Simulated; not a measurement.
# Decaying states in the gap of HfZrN2Cl2, part 3 of 3

Wanted: the relaxed cell of HfZrN2Cl2, its band edges and its decay constants. It is built by putting Zr for part of the Hf in the HfNCl structure of space group R-3m, with the volume rescaled by atomic radii. The parent structure comes from the Materials Project.

PBE DFT, plane waves, PAW files (the session's first sound run).

So far, gap on path (eV): step 3 (band edges) 2.03.

The structure was built from a prototype and need not be the compound's stable phase.

**6. Band edges at another level, cutoff 500 eV**

This step: r2SCAN DFT, plane waves, PAW files.

The edges again with r2SCAN, at the same atoms. Against that run the cutoff is 500 eV against 420.

Contents of input.yaml:

```yaml
crystal:
  lattice:
    - [1.8068593248, 1.0431907175, 10.2201847368]
    - [-1.8068593248, 1.0431907175, 10.2201847368]
    - [0.0, -2.0863814351, 10.2201847368]
  atoms:
    - { symbol: Zr, position: [0.8760706854, 0.8760706854, 0.8760706854] }
    - { symbol: Hf, position: [0.1241563022, 0.1241563022, 0.1241563022] }
    - { symbol: "N", position: [0.8049567488, 0.8049567488, 0.8049567488] }
    - { symbol: "N", position: [0.1944966096, 0.1944966096, 0.1944966096] }
    - { symbol: Cl, position: [0.6019504422, 0.6019504422, 0.6019504422] }
    - { symbol: Cl, position: [0.3983692118, 0.3983692118, 0.3983692118] }
kpoints:
  mp_grid: { grid: [8, 8, 8] }
  band_path: { path: [VBM, CBM], npoints: 30 }
scf:
  occupations: { method: fixed }
hamiltonian:
  xc: r2scan
output:
  eigenvalues: true
```

Launch:

```sh
$ dft run input.yaml --threads 2 --pin off --max-ram 4096MiB --backend cpu --events-out ev --progress --plain --runs-dir out
```

Numbers of over 12 decimals in the logs are rounded to 6 here.

What it wrote:

```text
[...]
Crystal: 6 atoms, lattice volume = 115.584 Å³
Basis set: ecut = 500 eV, 2965 PW (Γ), FFT grids on a1−a3, a2−a3, a3, exchange–correlation on 108×108×320 points (64 copies of the dense FFT grid, shifted against one another)
Bands: 38, of which v1, the nominal top of the filled ones, is band 31 counted from 1 (30 counted from 0)
Symmetry: 6 space group operations
[...]
k-points: 65 of 512 (time reversal used)
[...]
SCF iter   1: F=—  HF=-22877.403541 eV  |F-HF|=—  |Δ(HF+E_count)|=         —  Δρ=8.47e-3  dr2=1.15e-1  dr2_τ=3.22e-1  ethr=1.77e-3  ⟨swp⟩=5.0  Hψ=8580  notcnv=0  defer=325
[...]
SCF iter   8: F=-22877.491192 eV  HF=-22877.491192 eV  |F-HF|=4.08e-8  |Δ(HF+E_count)|=   8.98e-7  Δρ=5.60e-6  dr2=5.55e-8  dr2_τ=6.64e-9  ethr=1.61e-10  ⟨swp⟩=10.0  Hψ=9800  notcnv=0
SCF 1 converged in 8 iterations: F = -22877.491192 eV  dr2 = 5.55e-8
[...]
SCF converged after 8 iterations
Free energy (F): -22877.491192 eV
[...]
Internal energy: -22877.491192 eV  (E = F + TS)
E sigma→0 (E₀):  -22877.491192 eV
Fermi energy:    7.483337 eV
[...]
--- Band table (eV; the first three rows and the last of 65) ---
  k-point 0: bands = [... 27 lower, 5.9943, 6.0463, 6.0463, 7.4833, 10.8955, 10.8955, 11.5861, 12.1204, ... 3 higher]
  k-point 1: bands = [... 27 lower, 5.7391, 5.7800, 6.0433, 7.3624, 10.9973, 11.0382, 11.6610, 12.2370, ... 3 higher]
  k-point 2: bands = [... 27 lower, 5.4884, 5.7021, 6.0166, 7.0138, 11.2172, 11.3193, 12.0878, 12.4901, ... 3 higher]
  k-point 64: bands = [... 27 lower, 5.9876, 6.0542, 6.0542, 7.3826, 10.8955, 10.8955, 11.6005, 12.1149, ... 3 higher]
```

Elapsed: 33 s, on 2 threads of Intel Xeon Platinum 8559C (Emerald Rapids), shared host; peak memory 0.8 GiB.

Numbers from this step:

```
free energy         : -22877.4912 eV
Fermi energy        : 7.483 eV
gap on the k-mesh   : 2.443 eV
gap on path         : 2.314 eV, by band count; negative where bands overlap
direct gap on path  : 2.592 eV
edge places on path : 0, 1.159 1/A along the path
```

The electronic bands at the labelled points (eV, zero at the Fermi level (highest filled level under fixed occupations); v1 is the highest filled band, c1 the lowest empty one):

| point | v4 | v3 | v2 | v1 | c1 | c2 | c3 | c4 |
| --- | --- | --- | --- | --- | --- | --- | --- | --- |
| VBM | -1.49 | -1.44 | -1.44 | 0.00 | 3.41 | 3.41 | 4.10 | 4.64 |
| halfway | -1.88 | -1.70 | -1.52 | -0.54 | 3.58 | 4.14 | 4.75 | 4.99 |
| CBM | -2.18 | -1.50 | -1.43 | -0.28 | 2.31 | 3.61 | 5.00 | 5.62 |

The searched edges give 2.31 eV, under the 2.44 eV of the mesh, which misses an edge.

For the gap on path, step 3 gave 2.03 eV; this run, with r2SCAN and cutoff 500 eV, gives 2.31 eV.

**7. Complex bands at another level, cutoff 500 eV**

This step: r2SCAN DFT, plane waves, PAW files; complex bands by layer matching along the plane's normal.

The complex bands at that level, over its own gap, at (0, 0) and (-0.0104, -0.3333).

Contents of input.yaml:

```yaml
crystal:
  lattice:
    - [10.430971362, 0.0, 0.0]
    - [0.625970584, 3.559090236, 0.0]
    - [0.625970584, 1.724497459, 3.113395545]
  atoms:
    - { symbol: Zr, position: [0.6282120562, 0.1239293146, 0.1239293146] }
    - { symbol: Hf, position: [0.3724689066, 0.8758436978, 0.8758436978] }
    - { symbol: "N", position: [0.4148702464, 0.1950432512, 0.1950432512] }
    - { symbol: "N", position: [0.5834898288, 0.8055033904, 0.8055033904] }
    - { symbol: Cl, position: [0.8058513266, 0.3980495578, 0.3980495578] }
    - { symbol: Cl, position: [0.1951076354, 0.6016307882, 0.6016307882] }
kpoints:
  mp_grid: { grid: [8, 8, 8] }
scf:
  occupations: { method: fixed }
hamiltonian:
  xc: r2scan
output:
  eigenvalues: true
  transmission:
    leads: [[0, 0]]
    kpoints: [[0.0, 0.0], [-0.0104, -0.3333]]
    e_range: [-1.0, 3.31]
    de: 0.09
```

What it wrote:

```text
[...]
Crystal: 6 atoms, lattice volume = 115.584 Å³
Basis set: ecut = 500 eV, 2965 PW (Γ), exchange–correlation on 320×108×108 points (64 copies of the dense FFT grid, shifted against one another)
Bands: 38, of which v1, the nominal top of the filled ones, is band 31 counted from 1 (30 counted from 0)
Symmetry: 6 space group operations
[...]
k-points: 65 of 512 (time reversal used)
[...]
SCF iter   1: F=—  HF=-22877.403700 eV  |F-HF|=—  |Δ(HF+E_count)|=         —  Δρ=8.47e-3  dr2=1.15e-1  dr2_τ=3.22e-1  ethr=1.77e-3  ⟨swp⟩=5.0  Hψ=8592  notcnv=0  defer=325
[...]
SCF iter   8: F=-22877.491192 eV  HF=-22877.491192 eV  |F-HF|=4.06e-8  |Δ(HF+E_count)|=   8.93e-7  Δρ=5.65e-6  dr2=5.63e-8  dr2_τ=6.73e-9  ethr=1.61e-10  ⟨swp⟩=9.9  Hψ=9749  notcnv=0
SCF 1 converged in 8 iterations: F = -22877.491192 eV  dr2 = 5.63e-8
[...]
transmission: 5 of 10 steps passed
transmission: 10 of 10 steps passed
SCF converged after 8 iterations
Free energy (F): -22877.491192 eV
[...]
Internal energy: -22877.491192 eV  (E = F + TS)
E sigma→0 (E₀):  -22877.491192 eV
Fermi energy:    7.483336 eV
[...]
--- Band table (eV; the first three rows and the last of 65) ---
  k-point 0: bands = [... 27 lower, 5.9943, 6.0463, 6.0463, 7.4833, 10.8955, 10.8955, 11.5861, 12.1204, ... 3 higher]
  k-point 1: bands = [... 27 lower, 5.7391, 5.7800, 6.0433, 7.3624, 10.9973, 11.0382, 11.6610, 12.2370, ... 3 higher]
  k-point 2: bands = [... 27 lower, 5.4884, 5.7021, 6.0166, 7.0138, 11.2172, 11.3193, 12.0878, 12.4901, ... 3 higher]
  k-point 64: bands = [... 27 lower, 5.9876, 6.0542, 6.0542, 7.3826, 10.8955, 10.8955, 11.6005, 12.1149, ... 3 higher]
--- Transmission ---
  basis      : 387 plane waves across, 5 finite elements along
  points     : 2, as listed
[...]
channels       : 0.000000e0 a spin
[...]
slowest decay  : 0.3965 /Å at (0.0000, 0.0000)
```

Run time: 69 s. Hardware: 2 threads; peak memory 1.7 GiB.

Numbers from this step:

| Quantity | Value |
| --- | --- |
| level to which the leads are filled | 1.222 eV from the Fermi level |
| decay constant at the filling level, zone centre | 0.3965 Å⁻¹ |
| decay constant at the filling level, slowest listed point | 0.3965 Å⁻¹ |

K parallel (0, 0); values up to 1.5 1/Å, a degenerate pair printed once or twice; energies at which all values exceed this have no row. Table of Im kz of the slowest decaying states by energy, zero at the highest filled level on the SCF mesh:

```csv
energy (eV),decay 1 (Å⁻¹),decay 2 (Å⁻¹),decay 3 (Å⁻¹),decay 4 (Å⁻¹)
-1.00,0.208,0.228,0.300,0.358
-0.73,0.125,0.236,0.253,0.290
-0.37,0.249,0.257,0.346,0.432
-0.10,0.248,0.298,0.379,0.457
-0.01,0.224,0.311,0.388,0.462
0.17,0.253,0.333,0.406,0.470
0.53,0.339,0.366,0.434,0.473
0.80,0.371,0.385,0.447,0.459
1.16,0.393,0.402,0.436,0.453
1.43,0.402,0.411,0.419,0.449
1.70,0.400,0.408,0.417,0.437
2.06,0.372,0.403,0.417,0.421
2.33,0.348,0.373,0.420,0.420
2.60,0.321,0.342,0.417,0.418
2.96,0.276,0.285,0.409,0.413
3.23,0.206,0.232,0.292,0.359
```

K parallel (-0.0104, -0.3333); values up to 1.5 1/Å, a degenerate pair printed once or twice; energies at which all values exceed this have no row. The Im kz of the slowest decaying states by energy, zero at the highest filled level on the SCF mesh:

```csv
energy (eV),decay 1 (Å⁻¹),decay 2 (Å⁻¹),decay 3 (Å⁻¹),decay 4 (Å⁻¹)
-1.00,0.0434,0.272,0.286,0.425
-0.73,0.116,0.117,0.248,0.266
-0.37,0.303,0.354,0.377,0.475
-0.10,0.233,0.405,0.427,0.433
-0.01,0.289,0.418,0.439,0.461
0.17,0.413,0.421,0.437,0.459
0.53,0.443,0.446,0.465,0.487
0.80,0.454,0.456,0.478,0.480
1.16,0.444,0.463,0.479,0.488
1.43,0.399,0.481,0.486,0.491
1.70,0.317,0.482,0.484,0.490
2.06,0.199,0.469,0.480,0.484
2.33,0.452,0.475,0.477,0.503
2.60,0.414,0.463,0.475,0.487
2.96,0.322,0.393,0.438,0.466
3.23,0.246,0.305,0.412,0.438
```

At the listed wavevectors the last open channel is at -0.01 eV and the next at +2.33 eV on the grid. At +1.25 eV, the grid energy nearest the filling level (the middle of the gap on the SCF mesh), the slowest state at the listed wavevectors decays with κ = 0.397 Å⁻¹, its amplitude falling by e over 2.5 Å; the first such run, plane (101), gave 0.376 Å⁻¹.

**8. Outcome**

```yaml
band_gap: 2.03 eV
least_decay_constant_at_mid_gap_normal_to_101: 0.376 Å⁻¹
least_decay_constant_on_a_mesh_normal_to_101: 0.369 Å⁻¹
least_decay_constant_r2scan: 0.397 Å⁻¹
```

What this shows: With PBE, the slowest decay at the wavevectors tried is κ = 0.376 Å⁻¹, normal to (101). Through such a film the transmission near mid-gap falls as exp(−2κd), a factor of ten every 3.1 Å. A free electron under a barrier of half the gap would need a mass of 0.53 mₑ to decay at this rate. With r2SCAN the gap goes from 2.03 to 2.31 eV and the decay constant, over the first 2 listed wavevectors (which shift with the band edges), from 0.376 to 0.397 Å⁻¹. The compound is made up by substitution; its stability against other phases and against distortions of the cell's symmetry was not tested. A semilocal functional narrows gaps, so real decay constants are likely larger.

[Logs are printed without paths, hosts, clocks, repeated set-up lines and the standing remarks that a program may print on its own settings, such as how far it seeks lower states.]

[Hosts, paths, dates, database ids (printed as entryN), source tags and the programs' standing remarks are cut or masked in the printed files.]

[New means built here by substitution; the compound itself may be known and measured.]
